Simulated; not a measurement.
# Bands by layer and vacuum level of the (110) face of zinc-blende AlP (30-atom slab)

How far below the vacuum do the levels of the (110) face of zinc-blende AlP (30-atom slab) lie, and where along the normal do they sit?

Method: DFT, PBEsol, plane-wave PAW, scalar-relativistic; PAW set soft_1.

## 1. The starting structure

The cell holds 30 atoms: 15 P and 15 Al. Its edges and angles: a = 3.863 Å, b = 5.463 Å, c = 41.340 Å, α = 90.0°, β = 90.0°, γ = 90.0°. It derives from AlP. How the cell was made: stoichiometric; both faces alike; atomic planes: 15. Regions: L1, 2 atoms (1 Al and 1 P); L2, 2 atoms (1 Al and 1 P); L3, 2 atoms (1 Al and 1 P); mid, 2 atoms (1 Al and 1 P); rest, 22 atoms (11 Al and 11 P). Vacuum lies along c.

## 2. Relaxing the atoms

The cut or typed positions aren't at rest, and spectra shift with geometry, so the relaxation comes first. 10 atoms are held to stand for the bulk.

input.yaml

```yaml
crystal:
  lattice:
    - [3.8629243456, 0.0, 0.0]
    - [0.0, 5.463, 0.0]
    - [0.0, 0.0, 41.3404704194]
  atoms:
    - { symbol: P, position: [0.5, 0.25, 0.830674399] }
    - { symbol: Al, position: [0.0, 0.0, 0.82099865] }
    - { symbol: Al, position: [0.5, 0.5, 0.780325137] }
    - { symbol: P, position: [1.0, 0.75, 0.780325137] }
    - { symbol: Al, position: [0.0, 0.0, 0.733604281] }
    - { symbol: P, position: [0.5, 0.25, 0.733604281] }
    - { symbol: Al, position: [0.5, 0.5, 0.686883425] }
    - { symbol: P, position: [1.0, 0.75, 0.686883425] }
    - { symbol: Al, position: [0.0, 0.0, 0.640162569] }
    - { symbol: P, position: [0.5, 0.25, 0.640162569] }
    - { symbol: Al, position: [0.5, 0.5, 0.593441712] }
    - { symbol: P, position: [1.0, 0.75, 0.593441712] }
    - { symbol: Al, position: [0.0, 0.0, 0.546720856] }
    - { symbol: P, position: [0.5, 0.25, 0.546720856] }
    - { symbol: Al, position: [0.5, 0.5, 0.5] }
    - { symbol: P, position: [1.0, 0.75, 0.5] }
    - { symbol: Al, position: [0.0, 0.0, 0.453279144] }
    - { symbol: P, position: [0.5, 0.25, 0.453279144] }
    - { symbol: Al, position: [0.5, 0.5, 0.406558288] }
    - { symbol: P, position: [1.0, 0.75, 0.406558288] }
    - { symbol: Al, position: [0.0, 0.0, 0.359837431] }
    - { symbol: P, position: [0.5, 0.25, 0.359837431] }
    - { symbol: Al, position: [0.5, 0.5, 0.313116575] }
    - { symbol: P, position: [1.0, 0.75, 0.313116575] }
    - { symbol: Al, position: [0.0, 0.0, 0.266395719] }
    - { symbol: P, position: [0.5, 0.25, 0.266395719] }
    - { symbol: Al, position: [0.5, 0.5, 0.219674863] }
    - { symbol: P, position: [1.0, 0.75, 0.219674863] }
    - { symbol: Al, position: [0.0, 0.0, 0.17900135] }
    - { symbol: P, position: [0.5, 0.25, 0.169325601] }
kpoints:
  mp_grid: { grid: [6, 4, 1] }
scf:
  occupations: { method: fermi_dirac, width: 0.02 }
  n_extra_bands: 22
hamiltonian:
  xc: pbesol
  pseudopotentials: { kind: paw, paw: { folder: soft_1 }, xc_functional: pbe }
output:
  forces: true
  write_potential: true
  volumetric_format: []
relax:
  f_tol: 0.03
  max_steps: 45
  constraints: [{ sites: [10, 11, 12, 13, 14, 15, 16, 17, 18, 19] }]
```

On the command line:

```console
$ dft run input.yaml --threads 4 --pin off --max-ram 11264MiB --backend cpu --events-out ev --progress --plain --runs-dir out
```

Numbers of over 12 decimals in the logs are rounded to 6 here.

Log:

```text
scf.n_extra_bands = 22 over 60 filled bands (N_el = 120.0): the run solves 82 bands
Engine: dft, x86_64-unknown-linux-gnu
Pseudopotentials: kind: paw
Pseudopotential: P, paw, valence charge 5, recommended cutoff 420 eV (normal), soft_1/P.paw
Pseudopotential: Al, paw, valence charge 3, recommended cutoff 420 eV (normal), soft_1/Al.paw
Functional definition: PBEsol
  exchange = pbesol_x
  correlation = pbesol_c
Crystal: 30 atoms, lattice volume = 872.414 Å³
Basis set: ecut = 420 eV, 17101 PW (Γ), exchange–correlation on 54×80×576 points (8 copies of the dense FFT grid, shifted against one another)
Bands: 82, of which v1, the nominal top of the filled ones, is band 60 counted from 1 (59 counted from 0)
Symmetry: 4 space group operations
Space group: Pmm2 (ITA 25), of the structure as read, at distance tolerance 9.6e-5 Å
k-points: 12 of 24 (time reversal used)
Non-local potential: P, projectors of the file, l = 0: 2, l = 1: 2, l = 2: 1
Non-local potential: Al, projectors of the file, l = 0: 2, l = 1: 2, l = 2: 1
PAW form: soft (Blöchl's): semilocal exchange-correlation on the pseudo side does not see the compensation charge
PAW frozen core: P, regenerated for the run's functional, and the local potential with it (the file was generated under x = pbe(κ = 0.804, μ = 0.219515), c = pbe(β = 0.066725))
PAW frozen core: Al, regenerated for the run's functional, and the local potential with it (the file was generated under x = pbe(κ = 0.804, μ = 0.219515), c = pbe(β = 0.066725))
PAW one-centre angular grid: P, 110 points (default); XC on 64 Gauss nodes
PAW one-centre angular grid: Al, 110 points (default); XC on 64 Gauss nodes
Initial density: superposition of atomic densities (neutral atoms: chi_scale 0, normalization atom)
Initial wavefunctions: pseudopotential atomic-orbital guess
Functional: x = pbesol(κ = 0.804, μ = 0.123457), c = pbesol(β = 0.046)
SCF iter   1: F=—  HF=-18989.075134 eV  |F-HF|=—  |Δ(HF+E_count)|=         —  Δρ=3.97e-2  dr2=2.07e1  ethr=3.10e-3  ⟨swp⟩=10.2  Hψ=5951  notcnv=0  defer=25
preconditioner: auto → Resta (q_TF=auto, 1.960 Å⁻¹)  ε∞=3.8  [insulator: Δε(μ)=1.950 eV  Ē_g=8.251 eV  σ=0.020 eV  W_gap=1.00  n_scr=96 (ndim 8)  ℏωp=13.8 eV  f_vac=0.253  D(μ)=0.00/eV (n_scr^D=0)  ε∞_Penn≈3.8  vacuum switching on, ρ_ref=4.9e-3 e/Å³]
SCF iter   2: F=—  HF=-18983.434508 eV  |F-HF|=—  |Δ(HF+E_count)|=    5.64e0  Δρ=1.94e-2  dr2=3.93e0  ethr=3.10e-3  ⟨swp⟩=3.0  Hψ=2041  notcnv=0  defer=190
SCF iter   3: F=—  HF=-18982.341400 eV  |F-HF|=—  |Δ(HF+E_count)|=    1.09e0  Δρ=4.01e-3  dr2=2.37e-1  ethr=3.10e-3  ⟨swp⟩=3.8  Hψ=1534  notcnv=0  defer=190
SCF iter   4: F=—  HF=-18982.342069 eV  |F-HF|=—  |Δ(HF+E_count)|=   6.69e-4  Δρ=1.28e-3  dr2=1.11e-1  ethr=1.97e-4  ⟨swp⟩=4.2  Hψ=1689  notcnv=0  defer=189
SCF iter   5: F=—  HF=-18982.333845 eV  |F-HF|=—  |Δ(HF+E_count)|=   8.22e-3  Δρ=4.94e-4  dr2=3.52e-3  ethr=9.22e-5  ⟨swp⟩=4.0  Hψ=1248  notcnv=0  defer=189
SCF iter   6: F=—  HF=-18982.336130 eV  |F-HF|=—  |Δ(HF+E_count)|=   2.28e-3  Δρ=1.77e-4  dr2=1.21e-3  ethr=2.93e-6  ⟨swp⟩=2.2  Hψ=1962  notcnv=0  defer=191
SCF iter   7: F=—  HF=-18982.336307 eV  |F-HF|=—  |Δ(HF+E_count)|=   1.77e-4  Δρ=4.78e-5  dr2=8.92e-5  ethr=1.01e-6  ⟨swp⟩=2.1  Hψ=1150  notcnv=0  defer=191
SCF iter   8: F=-18982.336328 eV  HF=-18982.336332 eV  |F-HF|=3.82e-6  |Δ(HF+E_count)|=   2.46e-5  Δρ=1.82e-5  dr2=1.29e-5  ethr=1.87e-8  ⟨swp⟩=14.0  Hψ=10137  notcnv=0
SCF 1 converged in 8 iterations: F = -18982.336328 eV  dr2 = 1.29e-5
  greatest PAW one-centre occupation: 0.788 electrons in one spin orbital (limit 2), on the P atom at site 0 (counted from 0), in its partial waves of l = 0
relax step   1: F+E_penalty+E_count = -18982.33632770 eV  Δ(F+E_penalty+E_count) = +0.000e0 eV  max|allowed force component| = 2.864e0 eV/Å  Δτ_max = 0.0000 Å  (8 SCF iters, dr2 threshold 2.25e-5 eV, accepted)
Initial density: handed on by an earlier stage of this run
Initial wavefunctions: those handed on with the density
iter 1 solved again at ethr=1.60e-4 eV; its pass at ethr=3.10e-3 eV (dr2=1.92e-1 eV) is discarded
SCF iter   1: F=—  HF=-18983.247094 eV  |F-HF|=—  |Δ(HF+E_count)|=         —  Δρ=3.39e-3  dr2=2.05e-1  ethr=1.60e-4  ⟨swp⟩=2.3  Hψ=3861  notcnv=0  defer=183
preconditioner: auto → Resta (q_TF=auto, 1.960 Å⁻¹)  ε∞=4.1  [insulator: Δε(μ)=1.297 eV  Ē_g=7.872 eV  σ=0.020 eV  W_gap=1.00  n_scr=96 (ndim 8)  ℏωp=13.8 eV  f_vac=0.266  D(μ)=0.00/eV (n_scr^D=0)  ε∞_Penn≈4.1  vacuum switching on, ρ_ref=4.5e-3 e/Å³]
SCF iter   2: F=—  HF=-18983.220087 eV  |F-HF|=—  |Δ(HF+E_count)|=   2.70e-2  Δρ=1.73e-3  dr2=3.77e-2  ethr=1.60e-4  ⟨swp⟩=3.5  Hψ=1373  notcnv=0  defer=183
SCF iter   3: F=—  HF=-18983.222669 eV  |F-HF|=—  |Δ(HF+E_count)|=   2.58e-3  Δρ=5.66e-4  dr2=9.37e-3  ethr=3.14e-5  ⟨swp⟩=2.8  Hψ=1710  notcnv=0  defer=183
SCF iter   4: F=—  HF=-18983.223460 eV  |F-HF|=—  |Δ(HF+E_count)|=   7.90e-4  Δρ=2.33e-4  dr2=1.85e-3  ethr=7.81e-6  ⟨swp⟩=3.1  Hψ=1391  notcnv=0  defer=182
SCF iter   5: F=—  HF=-18983.223701 eV  |F-HF|=—  |Δ(HF+E_count)|=   2.41e-4  Δρ=5.87e-5  dr2=7.94e-5  ethr=1.54e-6  ⟨swp⟩=2.0  Hψ=1334  notcnv=0  defer=182
SCF iter   6: F=-18983.223761 eV  HF=-18983.223767 eV  |F-HF|=6.04e-6  |Δ(HF+E_count)|=   6.62e-5  Δρ=2.19e-5  dr2=1.93e-5  ethr=6.62e-8  ⟨swp⟩=14.3  Hψ=10360  notcnv=0
SCF 2 converged in 6 iterations: F = -18983.223761 eV  dr2 = 1.93e-5
  greatest PAW one-centre occupation: 0.790 electrons in one spin orbital (limit 2), on the P atom at site 29 (counted from 0), in its partial waves of l = 0
relax step   2: F+E_penalty+E_count = -18983.22376097 eV  Δ(F+E_penalty+E_count) = -8.874e-1 eV  max|allowed force component| = 8.872e-1 eV/Å  Δτ_max = 0.1926 Å  (6 SCF iters, dr2 threshold 1.00e-4 eV, accepted)
SCF iter   1: F=—  HF=-18983.397014 eV  |F-HF|=—  |Δ(HF+E_count)|=         —  Δρ=3.04e-3  dr2=1.26e-1  ethr=1.42e-3  ⟨swp⟩=4.2  Hψ=2505  notcnv=0  defer=181
preconditioner: auto → Resta (q_TF=auto, 1.960 Å⁻¹)  ε∞=4.1  [insulator: Δε(μ)=1.139 eV  Ē_g=7.884 eV  σ=0.020 eV  W_gap=1.00  n_scr=96 (ndim 8)  ℏωp=13.8 eV  f_vac=0.269  D(μ)=0.00/eV (n_scr^D=0)  ε∞_Penn≈4.1  vacuum switching on, ρ_ref=4.5e-3 e/Å³]
SCF iter   2: F=—  HF=-18983.381863 eV  |F-HF|=—  |Δ(HF+E_count)|=   1.52e-2  Δρ=1.59e-3  dr2=2.74e-2  ethr=1.05e-4  ⟨swp⟩=3.2  Hψ=1597  notcnv=0  defer=189
SCF iter   3: F=—  HF=-18983.386429 eV  |F-HF|=—  |Δ(HF+E_count)|=   4.57e-3  Δρ=3.69e-4  dr2=2.65e-3  ethr=2.29e-5  ⟨swp⟩=3.0  Hψ=1477  notcnv=0  defer=189
SCF iter   4: F=—  HF=-18983.387537 eV  |F-HF|=—  |Δ(HF+E_count)|=   1.11e-3  Δρ=1.43e-4  dr2=1.12e-3  ethr=2.21e-6  ⟨swp⟩=2.0  Hψ=1538  notcnv=0  defer=189
SCF iter   5: F=—  HF=-18983.387512 eV  |F-HF|=—  |Δ(HF+E_count)|=   2.42e-5  Δρ=5.13e-5  dr2=9.93e-5  ethr=9.30e-7  ⟨swp⟩=2.1  Hψ=1125  notcnv=0  defer=189
SCF iter   6: F=-18983.387542 eV  HF=-18983.387540 eV  |F-HF|=1.87e-6  |Δ(HF+E_count)|=   2.77e-5  Δρ=2.22e-5  dr2=1.30e-5  ethr=4.10e-8  ⟨swp⟩=14.0  Hψ=10277  notcnv=0
SCF 3 converged in 6 iterations: F = -18983.387542 eV  dr2 = 1.30e-5
  greatest PAW one-centre occupation: 0.792 electrons in one spin orbital (limit 2), on the P atom at site 29 (counted from 0), in its partial waves of l = 0
relax step   3: F+E_penalty+E_count = -18983.38754207 eV  Δ(F+E_penalty+E_count) = -1.638e-1 eV  max|allowed force component| = 1.417e-1 eV/Å  Δτ_max = 0.1913 Å  (6 SCF iters, dr2 threshold 4.92e-5 eV, accepted)
SCF iter   1: F=—  HF=-18983.402223 eV  |F-HF|=—  |Δ(HF+E_count)|=         —  Δρ=1.85e-3  dr2=2.76e-2  ethr=2.67e-4  ⟨swp⟩=4.5  Hψ=2368  notcnv=0  defer=181
preconditioner: auto → Resta (q_TF=auto, 1.960 Å⁻¹)  ε∞=4.1  [insulator: Δε(μ)=1.096 eV  Ē_g=7.880 eV  σ=0.020 eV  W_gap=1.00  n_scr=96 (ndim 8)  ℏωp=13.8 eV  f_vac=0.267  D(μ)=0.00/eV (n_scr^D=0)  ε∞_Penn≈4.1  vacuum switching on, ρ_ref=4.5e-3 e/Å³]
SCF iter   2: F=—  HF=-18983.397643 eV  |F-HF|=—  |Δ(HF+E_count)|=   4.58e-3  Δρ=1.02e-3  dr2=8.00e-3  ethr=2.30e-5  ⟨swp⟩=1.8  Hψ=1328  notcnv=0  defer=181
SCF iter   3: F=—  HF=-18983.396338 eV  |F-HF|=—  |Δ(HF+E_count)|=   1.30e-3  Δρ=1.15e-4  dr2=4.10e-4  ethr=6.66e-6  ⟨swp⟩=2.4  Hψ=1438  notcnv=0  defer=181
SCF iter   4: F=—  HF=-18983.396188 eV  |F-HF|=—  |Δ(HF+E_count)|=   1.50e-4  Δρ=4.86e-5  dr2=6.51e-5  ethr=3.41e-7  ⟨swp⟩=2.1  Hψ=1391  notcnv=0  defer=181
SCF iter   5: F=—  HF=-18983.396193 eV  |F-HF|=—  |Δ(HF+E_count)|=   5.09e-6  Δρ=1.87e-5  dr2=1.17e-5  ethr=5.42e-8  ⟨swp⟩=2.1  Hψ=1389  notcnv=0  defer=181
SCF iter   6: F=—  HF=-18983.396194 eV  |F-HF|=—  |Δ(HF+E_count)|=   5.56e-7  Δρ=8.75e-6  dr2=1.56e-6  ethr=9.77e-9  ⟨swp⟩=2.0  Hψ=1357  notcnv=0  defer=181
SCF iter   7: F=-18983.396194 eV  HF=-18983.396194 eV  |F-HF|=1.53e-7  |Δ(HF+E_count)|=   4.13e-7  Δρ=3.05e-6  dr2=4.06e-7  ethr=1.05e-9  ⟨swp⟩=12.6  Hψ=8124  notcnv=0
SCF 4 converged in 7 iterations: F = -18983.396194 eV  dr2 = 4.06e-7
relax step   4: F+E_penalty+E_count = -18983.39619416 eV  Δ(F+E_penalty+E_count) = -8.652e-3 eV  max|allowed force component| = 5.005e-2 eV/Å  Δτ_max = 0.0549 Å  (7 SCF iters, dr2 threshold 1.25e-6 eV, accepted)
SCF iter   1: F=—  HF=-18983.397853 eV  |F-HF|=—  |Δ(HF+E_count)|=         —  Δρ=6.41e-4  dr2=3.69e-3  ethr=3.09e-5  ⟨swp⟩=4.8  Hψ=2357  notcnv=0  defer=184
preconditioner: auto → Resta (q_TF=auto, 1.960 Å⁻¹)  ε∞=4.1  [insulator: Δε(μ)=1.092 eV  Ē_g=7.876 eV  σ=0.020 eV  W_gap=1.00  n_scr=96 (ndim 8)  ℏωp=13.8 eV  f_vac=0.267  D(μ)=0.00/eV (n_scr^D=0)  ε∞_Penn≈4.1  vacuum switching on, ρ_ref=4.5e-3 e/Å³]
SCF iter   2: F=—  HF=-18983.397313 eV  |F-HF|=—  |Δ(HF+E_count)|=   5.41e-4  Δρ=3.54e-4  dr2=9.26e-4  ethr=3.08e-6  ⟨swp⟩=1.8  Hψ=1392  notcnv=0  defer=184
SCF iter   3: F=—  HF=-18983.397198 eV  |F-HF|=—  |Δ(HF+E_count)|=   1.15e-4  Δρ=5.74e-5  dr2=2.13e-4  ethr=7.72e-7  ⟨swp⟩=2.7  Hψ=1471  notcnv=0  defer=184
SCF iter   4: F=—  HF=-18983.397175 eV  |F-HF|=—  |Δ(HF+E_count)|=   2.27e-5  Δρ=2.11e-5  dr2=1.04e-5  ethr=1.77e-7  ⟨swp⟩=2.0  Hψ=1082  notcnv=0  defer=184
SCF iter   5: F=—  HF=-18983.397068 eV  |F-HF|=—  |Δ(HF+E_count)|=   1.07e-4  Δρ=6.72e-6  dr2=1.07e-6  ethr=8.66e-9  ⟨swp⟩=2.2  Hψ=1394  notcnv=0  defer=184
SCF iter   6: F=—  HF=-18983.397068 eV  |F-HF|=—  |Δ(HF+E_count)|=   2.85e-7  Δρ=2.30e-6  dr2=1.46e-7  ethr=8.92e-10  ⟨swp⟩=2.1  Hψ=1419  notcnv=0  defer=184
SCF iter   7: F=-18983.397068 eV  HF=-18983.397068 eV  |F-HF|=1.37e-8  |Δ(HF+E_count)|=   6.47e-8  Δρ=1.06e-6  dr2=4.21e-8  ethr=8.33e-11  ⟨swp⟩=11.2  Hψ=7305  notcnv=0
SCF 5 converged in 7 iterations: F = -18983.397068 eV  dr2 = 4.21e-8
relax step   5: F+E_penalty+E_count = -18983.39706805 eV  Δ(F+E_penalty+E_count) = -8.739e-4 eV  max|allowed force component| = 2.712e-2 eV/Å  Δτ_max = 0.0208 Å  (7 SCF iters, accepted)
NSCF: frozen V_eff on 12 k-points
the band table was solved once a step of the walk had ended and its energy, with any forces and stress, was formed, with the checks that follow a solve (7392 applications of the Hamiltonian). They found nothing against the state; the energy, forces and stress were not computed again (output.eigenvalues in the input reference)
WARN: The output density's exchange-correlation potential varies sharply where the density is thin. Do not read a vacuum level from v_tot or v_xc, or from such a field of the output density. On a cell that repeats whose density bears no net charge and no dipole along the vacuum's axis use v_es (v_loc + v_h of the components); under efield.dipole_correction with no amplitude use v_es + v_field, which holds any externa [...]
SCF converged after 7 iterations
Free energy (F): -18983.397068 eV
Harris-Foulkes:  -18983.397068 eV  (|F-HF|=1.37e-8)
Internal energy: -18983.397068 eV  (E = F + TS)
E sigma→0 (E₀):  -18983.397068 eV
Fermi energy:    2.325279 eV
--- Per-component energies (eV) ---
  E_band       = -311.746917
  E_kinetic    = 1370.475967
  E_local      = -39207.573297  (includes V_loc(G=0)·N_el)
  E_nonlocal   = 642.497496
  E_hartree    = 19202.100041
  E_xc         = -1641.422457
  E_vxc        = -1353.070809  (∫ρ·V_xc dr)
  E_paw        = -15001.002438  (= ΣΔE_a)
  E_vpaw       = -168.284381  (= ΣTr[D̂ρ^β])
  E_aug_tail   = -0.000038  (compensation charges beyond the density's cutoff)
  E_ewald      = 15650.549131
  E_core_change = 0.978528  (= ΣΔE_core)
  E_smearing   = -0.000000  (= −TS)
  E_closure    = -0.000000  (closes the sum)
  Σ components = -18983.397068   (vs F -18983.397068, Δ=0.00e0)
--- Forces (eV/Å), atoms counted from 1 ---
  atom   1  P      0.00000000     0.00943618     0.00090292
  atom   2  Al    -0.00000000    -0.00528551    -0.00782750
  atom   3  Al     0.00000000    -0.00622208    -0.02711839
  atom   4  P      0.00000000     0.00092056     0.01673549
  atom   5  Al    -0.00000000    -0.00539851    -0.00359184
  atom   6  P     -0.00000000     0.00398768     0.02608470
  atom   7  Al     0.00000000     0.01071647    -0.01764505
  atom   8  P      0.00000000    -0.00486240     0.01031140
  atom   9  Al    -0.00000000    -0.00243664     0.00217606
  atom  10  P      0.00000000    -0.00230326     0.00406986
  atom  11  Al    -0.00000000    -0.00121479     0.03607727
  atom  12  P      0.00000000     0.00741917    -0.00312709
  atom  13  Al    -0.00000000    -0.00454449     0.00237529
  atom  14  P      0.00000000    -0.00355109     0.00461881
  atom  15  Al    -0.00000000     0.00662157    -0.00000000
  atom  16  P      0.00000000    -0.00006454     0.00000000
  atom  17  Al    -0.00000000    -0.00454449    -0.00237529
  atom  18  P      0.00000000    -0.00355109    -0.00461881
  atom  19  Al     0.00000000    -0.00121479    -0.03607727
  atom  20  P      0.00000000     0.00741917     0.00312709
  atom  21  Al    -0.00000000    -0.00243664    -0.00217606
  atom  22  P      0.00000000    -0.00230326    -0.00406986
  atom  23  Al    -0.00000000     0.01071647     0.01764505
  atom  24  P      0.00000000    -0.00486240    -0.01031140
  atom  25  Al    -0.00000000    -0.00539851     0.00359184
  atom  26  P      0.00000000     0.00398768    -0.02608470
  atom  27  Al    -0.00000000    -0.00622208     0.02711839
  atom  28  P      0.00000000     0.00092056    -0.01673549
  atom  29  Al    -0.00000000    -0.00528551     0.00782750
  atom  30  P      0.00000000     0.00943618    -0.00090292
  max |Σ_I F_I| component: 1.20e-4 eV/Å
--- Band table (eV; the first three rows and the last of 12) ---
  k-point 0: bands = [... 56 lower, 1.7231, 1.7358, 1.7703, 1.7812, 3.3018, 3.4777, 3.6899, 3.9588, ... 18 higher]
  k-point 1: bands = [... 56 lower, 1.3631, 1.4038, 1.5439, 1.5493, 3.6728, 3.8301, 4.0451, 4.3093, ... 18 higher]
  k-point 2: bands = [... 56 lower, 1.0535, 1.0604, 1.3792, 1.3826, 4.2496, 4.2796, 4.5566, 4.6166, ... 18 higher]
  k-point 11: bands = [... 56 lower, 0.9956, 1.0004, 1.4094, 1.4382, 3.9974, 4.0367, 4.6368, 4.8288, ... 18 higher]
--- Relaxed structure (5 steps of the walk, 5 accepted, 0 SCFs on fresh bases) ---
  F+E_penalty+E_count = -18983.39706805 eV   max|allowed force component| = 2.712e-2 eV/Å
  atoms:
    - { symbol: P, position: [0.5, 0.274855, 0.832185] }
    - { symbol: Al, position: [2.7525499989417312e-18, 0.072758, 0.816365] }
    - { symbol: Al, position: [0.5, 0.494964, 0.783046] }
    - { symbol: P, position: [1.0, 0.745621, 0.780178] }
    - { symbol: Al, position: [1.9206132698362314e-19, -0.000189492, 0.733281] }
    - { symbol: P, position: [0.5, 0.252500, 0.734620] }
    - { symbol: Al, position: [0.5, 0.498644, 0.687483] }
    - { symbol: P, position: [1.0, 0.749339, 0.686756] }
    - { symbol: Al, position: [0, 0.000583929, 0.640129] }
    - { symbol: P, position: [0.5, 0.250841, 0.640372] }
    - { symbol: Al, position: [0.5, 0.5, 0.593441712] }
    - { symbol: P, position: [1.0, 0.75, 0.593441712] }
    - { symbol: Al, position: [0.0, 0.0, 0.546721] }
    - { symbol: P, position: [0.5, 0.25, 0.546721] }
    - { symbol: Al, position: [0.5, 0.5, 0.500000] }
    - { symbol: P, position: [1.0, 0.75, 0.500000] }
    - { symbol: Al, position: [0.0, 0.0, 0.453279] }
    - { symbol: P, position: [0.5, 0.25, 0.453279] }
    - { symbol: Al, position: [0.5, 0.5, 0.406558] }
    - { symbol: P, position: [1.0, 0.75, 0.406558] }
    - { symbol: Al, position: [0, 0.000583929, 0.359871] }
    - { symbol: P, position: [0.5, 0.250841, 0.359628] }
    - { symbol: Al, position: [0.5, 0.498644, 0.312517] }
    - { symbol: P, position: [1.0, 0.749339, 0.313244] }
    - { symbol: Al, position: [-1.920613269836174e-19, -0.000189492, 0.266719] }
    - { symbol: P, position: [0.5, 0.252500, 0.265380] }
    - { symbol: Al, position: [0.5, 0.494964, 0.216954] }
    - { symbol: P, position: [1.0, 0.745621, 0.219822] }
    - { symbol: Al, position: [-2.7525499989417362e-18, 0.072758, 0.183635] }
    - { symbol: P, position: [0.5, 0.274855, 0.167815] }
```

The job ended after 3 min (4 threads of Intel Xeon at 2.50GHz (Skylake/Cascade Lake), shared host; peak memory 1.8 GiB; 11 min of CPU time).

[end of part 1 of 3]

[Logs are printed without paths, hosts, clocks, repeated set-up lines and the standing remarks that a program may print on its own settings, such as how far it seeks lower states.]

[Hosts, paths, dates, database ids (printed as entryN), source tags and the programs' standing remarks are cut or masked in the printed files.]

[Maps of the electrostatic potential energy from the program leave out the sawtooth potential of an applied field or a dipole correction, so their vacuum need not be flat; work functions include it.]
